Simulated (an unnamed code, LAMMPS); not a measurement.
# Glassy 77P2O5-23MgO (mol %) (76 atoms): cost and accuracy of settings, part 2 of 3

Aim: see how far forces, energy, pressure and gap of glassy 77P2O5-23MgO (mol %) (76 atoms) move when the settings change, and what each change costs. A setting counts as converged where the r.m.s. difference of forces stays under 1 % of the r.m.s. force.

unnamed code; Kohn-Sham DFT, PBE, PAW (set soft_2), plane waves.

The cell: 20 P, 3 Mg and 53 O. The quench rate of 20 K/ps is orders of magnitude faster than experiment. The network of bonds at the start is that of the classical potential that made the cell. The Brillouin zone is sampled at Γ only, in a cell whose shortest periodic width is 10 Å.

So far. Step 4 (Cutoff 300 eV): Forces differ from the reference by 56 meV/Å r.m.s., 3.2 % of their size, over a tolerance of 1 %; the energy by +319 meV/atom, the pressure by +0.48 GPa and the gap by -0.022 eV. The setting is coarser than the default on purpose.

**5. Cutoff 350 eV**

A lower cutoff means fewer plane waves; the question is what that does to the forces. It goes from 420 to 350 eV.

Contents of input.yaml:

```yaml
crystal:
  lattice:
    - [10.09236, 0.0, 0.0]
    - [0.0, 10.09236, 0.0]
    - [0.0, 0.0, 10.09236]
  atoms:
    [... the 76 atom lines of step 3 ...]
kpoints:
  mp_grid: { grid: [1, 1, 1] }
hamiltonian:
  xc: pbe
scf:
  occupations: { method: fixed }
output:
  forces: true
  stress: true
  populations: true
  dos:
    method: { smearing: { sigma: 0.08 } }
    de: 0.1
    projected: { site_lists: { Mg: [Mg], O: [O], P: [P] } }
  eigenvalues: true
basis:
  ecutwfc: "350 eV"
```

The run is started by

```bash
> dft run input.yaml --threads 4 --pin off --max-ram 8192MiB --backend cpu --events-out ev --progress --plain --runs-dir out
```

Numbers of over 12 decimals in the logs are rounded to 6 here.

The program printed:

```text
[...]
Crystal: 76 atoms, lattice volume = 1027.965 Å³
Basis set: ecut = 350 eV, 15419 PW (Γ), exchange–correlation on 128×128×128 points (8 copies of the dense FFT grid, shifted against one another)
Bands: 300, of which v1, the nominal top of the filled ones, is band 224 counted from 1 (223 counted from 0)
Symmetry: 1 space group operations
[...]
k-points: 1
[...]
SCF iter   1: F=—  HF=-50963.889282 eV  |F-HF|=—  |Δ(HF+E_count)|=         —  Δρ=7.49e-3  dr2=5.58e-1  ethr=1.77e-3  ⟨swp⟩=6.0  Hψ=1197  notcnv=0  defer=73
[...]
SCF iter   9: F=—  HF=-50963.758182 eV  |F-HF|=—  |Δ(HF+E_count)|=   9.80e-7  Δρ=6.61e-6  dr2=4.07e-7  ethr=3.48e-10  ⟨swp⟩=2.0  Hψ=414  notcnv=0  defer=73
SCF iter  10: F=-50963.758182 eV  HF=-50963.758182 eV  |F-HF|=7.17e-9  |Δ(HF+E_count)|=   1.74e-8  Δρ=2.53e-6  dr2=6.38e-8  ethr=2.23e-11  ⟨swp⟩=23.0  Hψ=2672  notcnv=0
SCF 1 converged in 10 iterations: F = -50963.758182 eV  dr2 = 6.38e-8
[...]
SCF converged after 10 iterations
Free energy (F): -50963.758182 eV
[...]
Internal energy: -50963.758182 eV  (E = F + TS)
E sigma→0 (E₀):  -50963.758182 eV
Fermi energy:    3.918669 eV
[...]
Σ components = -50963.758182   (vs F -50963.758182, Δ=0.00e0)
--- Forces (eV/Å), atoms counted from 1 ---
  atom   1  P     -5.90152086    -3.94934926    -2.20952238
  atom   2  P     -2.99345702     1.10928249     1.12124609
  atom   3  P     -4.21194959    -3.10442893    -3.13937800
  atom   4  P     -2.43863347     1.46248481     0.06910926
[...]
atom  76  O      1.07473337    -0.58014481     1.65183105
  max |Σ_I F_I| component: 1.24e-4 eV/Å
--- Stress (GPa, compression-positive) ---
        4.468399       0.797207       0.143588
        0.797201      -0.570655      -0.060380
        0.143588      -0.060376       2.133610
  P = ⅓ Tr σ = 2.0105 GPa (20.105 kbar)
--- Band table (eV) ---
[...]
--- Löwdin populations: 76 sites ---
  site symbol       q [e]
     0      P      2.7650
     1      P      2.7789
     2      P      2.7261
[...]
75      O      6.6856
  spilling = 0.017272 (of n_electrons = 448.000000)
```

It took 18 s on 4 threads of Arm Neoverse N1, shared host; peak memory 0.97 GiB; 68 s of CPU time.

Forces differ from the reference by 7.8 meV/Å r.m.s., 0.45 % of their size, within a tolerance of 1 %; the energy by +56 meV/atom, the pressure by -0.098 GPa and the gap by -0.0066 eV.

**6. Functional r2SCAN (500 eV)**

The meta-GGA r2SCAN uses the kinetic energy density as well as the density and its gradient. Besides, the cutoff goes from 420 to 500 eV.

This step: Kohn-Sham DFT, r2SCAN, PAW (set soft_2), plane waves (unnamed code).

input.yaml, the sections that differ from step 5:

```yaml
hamiltonian:
  xc: r2scan
output:
  forces: true
  stress: true
  populations: intrinsic
  dos:
    method: { smearing: { sigma: 0.1 } }
    de: 0.1
    projected: { site_lists: { Mg: [Mg], O: [O], P: [P] } }
  eigenvalues: true
# crystal, kpoints, scf: as in step 5
# basis: removed
```

The program printed:

```text
[...]
Crystal: 76 atoms, lattice volume = 1027.965 Å³
Basis set: ecut = 500 eV, 26001 PW (Γ), exchange–correlation on 300×300×300 points (64 copies of the dense FFT grid, shifted against one another)
Bands: 300, of which v1, the nominal top of the filled ones, is band 224 counted from 1 (223 counted from 0)
Symmetry: 1 space group operations
[...]
k-points: 1
[...]
SCF iter   1: F=—  HF=-51112.606880 eV  |F-HF|=—  |Δ(HF+E_count)|=         —  Δρ=1.12e-2  dr2=1.71e0  dr2_τ=7.83e0  ethr=1.77e-3  ⟨swp⟩=6.0  Hψ=1228  notcnv=0  defer=74
[...]
SCF iter   9: F=—  HF=-51113.953300 eV  |F-HF|=—  |Δ(HF+E_count)|=   1.67e-6  Δρ=5.88e-6  dr2=3.61e-7  dr2_τ=4.31e-8  ethr=6.17e-10  ⟨swp⟩=3.0  Hψ=510  notcnv=0  defer=74
SCF iter  10: F=-51113.953300 eV  HF=-51113.953300 eV  |F-HF|=5.59e-8  |Δ(HF+E_count)|=   3.23e-7  Δρ=2.81e-6  dr2=7.82e-8  dr2_τ=9.28e-9  ethr=2.23e-11  ⟨swp⟩=23.0  Hψ=2636  notcnv=0
SCF 1 converged in 10 iterations: F = -51113.953300 eV  dr2 = 7.82e-8
[...]
SCF converged after 10 iterations
Free energy (F): -51113.953300 eV
[...]
Internal energy: -51113.953300 eV  (E = F + TS)
E sigma→0 (E₀):  -51113.953300 eV
Fermi energy:    3.526174 eV
[...]
Σ components = -51113.953300   (vs F -51113.953300, Δ=0.00e0)
--- Forces (eV/Å), atoms counted from 1 ---
  atom   1  P     -6.08826878    -4.09904606    -2.28898441
  atom   2  P     -3.14513573     1.25280687     0.99095904
  atom   3  P     -4.34882237    -3.20454307    -3.31211369
  atom   4  P     -2.68896027     1.49970366     0.12665379
[...]
atom  76  O      1.15127539    -0.89549868     1.77062447
  max |Σ_I F_I| component: 9.74e-5 eV/Å
--- Stress (GPa, compression-positive) ---
       -1.108223       0.830139       0.170835
        0.830140      -6.208407       0.028018
        0.170837       0.028019      -3.327788
  P = ⅓ Tr σ = -3.5481 GPa (-35.481 kbar)
--- Band table (eV) ---
[...]
--- intrinsic populations: 76 sites ---
  site symbol       q [e]
     0      P      2.7316
     1      P      2.7452
     2      P      2.6926
[...]
75      O      6.8403
  spilling = 0.000000 (of n_electrons = 448.000000)
```

It took 63 s on 4 threads; peak memory 2.5 GiB.

Forces differ from the reference by 240 meV/Å r.m.s., 14 % of their size; the pressure by -5.7 GPa and the gap by +0.62 eV. It took 63 s and 10 cycles; the reference's time can't be set against it, since the two runs asked for unlike analyses.

**7. Support functions medium**

With localised support functions most steps grow linearly with size, though the diagonalisation grows faster unless the density matrix is cut; this run measures error and cost at this size. Besides, the program derives a nominal cutoff of 464 eV for this run, against the reference's 420.

This step: Kohn-Sham DFT, PBE, PAW (set soft_2), localised support functions (medium) (unnamed code).

input.yaml, the sections that differ from step 6:

```yaml
hamiltonian:
  xc: pbe
scf:
  occupations: { method: fixed }
  eigensolver: { kind: { support_functions: { accuracy: medium } } }
  max_iter: 150
output:
  forces: true
  stress: true
  populations: true
  dos:
    method: { smearing: { sigma: 0.08 } }
    de: 0.1
    projected: { site_lists: { Mg: [Mg], O: [O], P: [P] } }
  eigenvalues: true
# crystal, kpoints: as in step 6
```

The program printed:

```text
Warning: scf.eigensolver.kind.support_functions: disabling space-group detection — the functions' gradient is summed over unrotated k-points, so no spatial operation reduces the k-mesh or symmetrises the density; time reversal is kept, so that k and −k are solved as one point where they differ and the mesh holds both, and exact exchange and, on two spinor components, a DFT+U term hold to it where the run has them: [...]
Warning: basis.ecutwfc = 464 eV, auto-derived: no grid that the accuracy of the support functions lays serves the files at the lower one that their records recommend; a deck with other species or settings can derive another value
settings of this run that can trade accuracy for cost: scf.eigensolver.kind.support_functions [...]
[...]
Crystal: 76 atoms, lattice volume = 1027.965 Å³
Basis set: ecut = 464 eV, 23439 PW (Γ), exchange–correlation on 150×150×150 points (8 copies of the dense FFT grid, shifted against one another)
Bands: 269, of which v1, the nominal top of the filled ones, is band 224 counted from 1 (223 counted from 0)
Symmetry: 1 space group operations
k-points: 1
[...]
SCF iter   1: F=—  HF=-50927.478230 eV  |F-HF|=—  |Δ(HF+E_count)|=         —  Δρ=1.23e-1  dr2=1.65e2  ethr=1.00e-1
[...]
SCF iter  14: F=—  HF=-50968.437961 eV  |F-HF|=—  |Δ(HF+E_count)|=   1.53e-3  Δρ=1.02e-5  dr2=1.52e-6  ethr=1.64e-9  κ⁻¹=4.6e-5(r=7)
SCF iter  15: F=-50968.439177 eV  HF=-50968.439177 eV  |F-HF|=4.64e-8  |Δ(HF+E_count)|=   1.22e-3  Δρ=4.64e-6  dr2=3.63e-7  ethr=3.40e-10
SCF 1 converged in 15 iterations: F = -50968.466160 eV  dr2 = 3.63e-7
[...]
output.dos: on the support functions the solved levels are converged up to 6.501 eV from the Fermi level, so that the curves end at 5.992 eV, below the run's highest bands: a larger scf.n_extra_bands or scf.max_iter (beside forces or a stress its default or more) can extend them
SCF converged after 15 iterations
Stability not checked: this state was not tested for a lower state beside it, because the mixer in use, unlike msr1, does not test its closes by its own steps (another_mixer; see scf.mixing.algorithm and scf.lower_state_search)
Free energy (F): -50968.466160 eV
[...]
Internal energy: -50968.466160 eV  (E = F + TS)
E sigma→0 (E₀):  -50968.466160 eV
Fermi energy:    3.920547 eV
[...]
Σ components = -50968.466160   (vs F -50968.466160, Δ=0.00e0)
--- Forces (eV/Å), atoms counted from 1 ---
  atom   1  P     -5.90001784    -3.95803445    -2.21416243
  atom   2  P     -3.00350311     1.12315979     1.12021993
  atom   3  P     -4.21968069    -3.10716413    -3.14534526
  atom   4  P     -2.43738917     1.46236398     0.05717418
[...]
atom  76  O      1.08748198    -0.57584320     1.67309096
  max |Σ_I F_I| component: 2.18e-3 eV/Å
--- Stress (GPa, compression-positive) ---
        4.567628       0.798379       0.140047
        0.798373      -0.454694      -0.056937
        0.140045      -0.056935       2.261436
  P = ⅓ Tr σ = 2.1248 GPa (21.248 kbar)
--- Band table (eV) ---
[...]
--- Löwdin populations: 76 sites ---
  site symbol       q [e]
     0      P      2.7701
     1      P      2.7838
     2      P      2.7312
[...]
75      O      6.6813
  spilling = 0.017556 (of n_electrons = 448.000000)
[...]
```

Elapsed: 4.2 min, on 4 threads; peak memory 2.6 GiB; 17 min of CPU time.

The program notes that the band table was not solved further than the SCF left it and it switched symmetry off.

Keys that differ from the reference: support_functions.accuracy = "medium" and scf.max_iter = 150.

Forces differ from the reference by 0.92 meV/Å r.m.s., 0.054 % of their size, well within a tolerance of 1 %; the energy by -5.8 meV/atom. It took 4.2 min and 15 cycles; the reference's time can't be set against it, since the two runs asked for unlike analyses.

**8. Cost against change**

Each row is set against the plane-wave reference (Kohn-Sham DFT, PBE, PAW (set soft_2), plane waves; r.m.s. force component 1.72 eV/Å). Energies are set beside the reference only for runs with its functional, potentials and electron count. The program adds a Pulay correction for the finite basis to its stress, so pressure follows the cutoff otherwise than in a code without one. Times are for 4 threads of Arm Neoverse N1, shared host. The reference's time includes grids, which some other runs skip.

| run | Δ force, r.m.s. (meV/Å) | share of r.m.s. force (%) | Δ energy (meV/atom) | Δ pressure (GPa) | Δ gap (eV) | cycles | time | host memory (GiB) |
| --- | --- | --- | --- | --- | --- | --- | --- | --- |
| reference | - | - | - | - | - | 10 | 26 s | 1.2 |
| cutoff 300 eV | 55.9 | 3.24 | 319 | 0.477 | -0.0225 | 10 | 16 s | 0.84 |
| cutoff 350 eV | 7.84 | 0.455 | 56.2 | -0.098 | -0.0066 | 10 | 18 s | 0.97 |
| functional r2SCAN (500 eV) | 240 | 13.9 | - | -5.66 | 0.621 | 10 | 63 s | 2.5 |
| support functions medium | 0.924 | 0.0536 | -5.78 | 0.0164 | -3.0e-4 | 15 | 4.2 min | 2.6 |

**9. The reference in detail**

The comparisons rest on this run, so its electronic structure is set out here.

Neighbours are counted within 2.11 Å (O-P), 2.52 Å (O-Mg).

Length of the force by element and coordination:

| element | coordination | atoms | mean length of the force (eV/Å) | spread | least | most |
| --- | --- | --- | --- | --- | --- | --- |
| Mg | all | 3 | 0.953 | 0.210 | 0.743 | 1.24 |
| O | all | 53 | 1.94 | 0.973 | 0.208 | 4.53 |
| O | 1 | 11 | 1.33 | 0.861 | 0.208 | 3.51 |
| O | 2 | 42 | 2.09 | 0.938 | 0.426 | 4.53 |
| P | all | 20 | 3.92 | 2.43 | 0.959 | 10.3 |
| P | 4 | 18 | 3.96 | 2.55 | 0.959 | 10.3 |
| P | 5 | 1 | 2.94 | 0 | 2.94 | 2.94 |
| P | 6 | 1 | 4.23 | 0 | 4.23 | 4.23 |

States in the cell by windows of 1 eV, zero at the Fermi level; the larger projections on atomic orbitals stand beside the total:

| from (eV) | to (eV) | total | O p | P p | O s |
| --- | --- | --- | --- | --- | --- |
| -10 | -9 | 2.2 | 1.5 | 0.4 | 0.2 |
| -9 | -8 | 4.7 | 3.4 | 0.5 | 0.5 |
| -8 | -7 | 29.8 | 23.9 | 2.5 | 2.2 |
| -7 | -6 | 34.0 | 28.0 | 2.4 | 2.3 |
| -6 | -5 | 37.4 | 32.6 | 1.8 | 1.7 |
| -5 | -4 | 40.8 | 36.3 | 1.6 | 1.6 |
| -4 | -3 | 31.4 | 28.5 | 1.2 | 0.9 |
| -3 | -2 | 39.3 | 36.1 | 1.5 | 0.7 |
| -2 | -1 | 26.8 | 25.3 | 0.7 | 0.2 |
| -1 | 0 | 17.2 | 16.4 | 0.4 | 0.1 |
| 0 | 1 | 1.2 | 0.7 | 0.1 | 0.1 |
| 1 | 2 | 1.5 | 0.2 | 0.2 | 0.3 |
| 2 | 3 | 4.0 | 0.7 | 1.0 | 0.7 |
| 3 | 4 | 6.4 | 1.0 | 1.7 | 1.1 |
| 4 | 5 | 10.3 | 1.4 | 3.4 | 1.6 |

With fixed occupations the program's Fermi level is the highest filled level; weight inside the gap is the broadening of levels at its edges.

Between -26 and -10 eV lie 160 more states.

The stored curve holds about 424 of the 448 electrons; the rest, give or take the few that broadening carries across the Fermi level, lie in deeper levels below its range.

The levels nearest the highest filled one (over half full), pooled over k-points and spins:

| level less the highest filled one (eV) | occupation |
| --- | --- |
| -0.448 | 2 |
| -0.397 | 2 |
| -0.198 | 2 |
| -0.183 | 2 |
| -0.0717 | 2 |
| 0 | 2 |
| 1.09 | 0 |
| 2.38 | 0 |
| 2.49 | 0 |
| 3.32 | 0 |
| 3.39 | 0 |
| 3.64 | 0 |

Electrostatic potential energy in the bc plane at fractional x = 0.217, with atoms of P and Mg and O within 0.2 Å of it. With pseudopotentials it is smooth inside the atoms' cores, unlike the true potential.

Values in eV, 13 rows by 16 columns, each cell a mean:
```
-10  -9   5   6 -14 -31  -2   3   5   8   9   9   6  -9 -39 -37
  6   9  10  10   9   5 -12 -35 -14   5   9   9   7  -3 -12   0
  9  10  10  10   9   5 -11 -34 -14   5   9   8   6   3   3   7
 10  11  10  10  10   8   4   2   5   8   9   9  -2  -4   5   8
 10  10  10  10   8   3  -2   3   8   9  10   6 -33 -31   6   9
 10  10  10   9   4 -25 -42 -22   3   9  10  10   0   1  10  10
  9   7   9   8  -1 -23 -39 -24 -28  -9   6   8  10  11  11  10
-15 -33  -1   6  -7  -3   1   1 -16 -13 -14   0   9  11  10  10
 -4 -17   0   4   7   9   9   8   5 -11 -26  -6   8  10  11  10
 10   8   2  -9   5   9  10   9   8   4   1   4   9  10  10  10
  9   8  -6 -32  -4   8  10  10   9   9   8   9   9   9   9   9
  4   2  -9 -34 -14   6  10  10  10   9   9   9   8   5  -1   0
-23 -34 -12 -23 -23 -23   4  10   9  10   9   9   6  -9 -39 -38
```
Columns run along b (10.1 Å; values clipped at the 3rd and 97th percentile), rows up along c (10.1 Å). Atoms in or near the plane, at fractional coordinates: P at (0.92, 0.99), P at (0.39, 0.53), Mg at (0.46, 0.84), O at (0.80, 0.64), O at (0.32, 0.98), O at (0.07, 0.39).

Valence density in the bc plane at fractional x = 0.217, with atoms of P and Mg and O within 0.2 Å of it. It is the smooth field of the valence electrons, not physical close to the nuclei.

Values in units of 1e0 e/Å³, 13 rows by 16 columns, each cell a mean:
```
1.0 1.4 0.4 0.3 2.2 4.3 0.8 0.1 0.1 0.1 0.0 0.0 0.1 0.4 0.6 0.5
0.1 0.1 0.0 0.0 0.2 0.3 1.1 7.5 1.3 0.1 0.0 0.0 0.1 0.9 1.4 0.4
0.0 0.0 0.0 0.0 0.0 0.0 0.9 7.1 1.2 0.1 0.0 0.0 0.1 0.4 0.4 0.1
0.0 0.0 0.0 0.0 0.0 0.2 0.3 0.2 0.1 0.0 0.0 0.2 0.9 1.0 0.3 0.1
0.0 0.0 0.0 0.0 0.1 0.4 0.8 0.3 0.1 0.0 0.0 0.5 4.5 4.0 0.5 0.0
0.0 0.0 0.0 0.0 0.1 0.4 0.4 0.5 0.3 0.1 0.0 0.2 1.1 1.0 0.1 0.0
0.2 0.4 0.1 0.2 0.8 0.9 0.4 1.2 3.4 1.5 0.2 0.1 0.0 0.0 0.0 0.0
2.5 4.5 0.9 0.3 1.3 1.0 0.3 0.6 2.2 1.3 0.5 0.3 0.1 0.0 0.0 0.2
1.4 2.4 0.6 0.2 0.2 0.1 0.0 0.1 0.2 0.4 1.1 0.9 0.2 0.0 0.0 0.1
0.1 0.2 0.6 1.5 0.5 0.0 0.0 0.0 0.1 0.2 0.5 0.4 0.1 0.0 0.0 0.0
0.0 0.1 1.2 3.4 1.0 0.1 0.0 0.0 0.0 0.1 0.1 0.0 0.0 0.1 0.1 0.0
0.3 0.5 0.6 0.9 0.6 0.2 0.1 0.0 0.0 0.0 0.0 0.0 0.0 0.2 0.4 0.2
2.3 4.0 1.0 0.6 2.1 3.3 0.6 0.1 0.1 0.1 0.0 0.0 0.1 0.3 0.5 0.6
```
Columns run along b (10.1 Å), rows up along c (10.1 Å). Atoms in or near the plane, at fractional coordinates: P at (0.92, 0.99), P at (0.39, 0.53), Mg at (0.46, 0.84), O at (0.80, 0.64), O at (0.32, 0.98), O at (0.07, 0.39).

(Part 2 of 3 ends here.)

[Logs are printed without paths, hosts, clocks, repeated set-up lines and the standing remarks that a program may print on its own settings, such as how far it seeks lower states.]

[Hosts, paths, dates, database ids (printed as entryN), source tags and the programs' standing remarks are cut or masked in the printed files.]
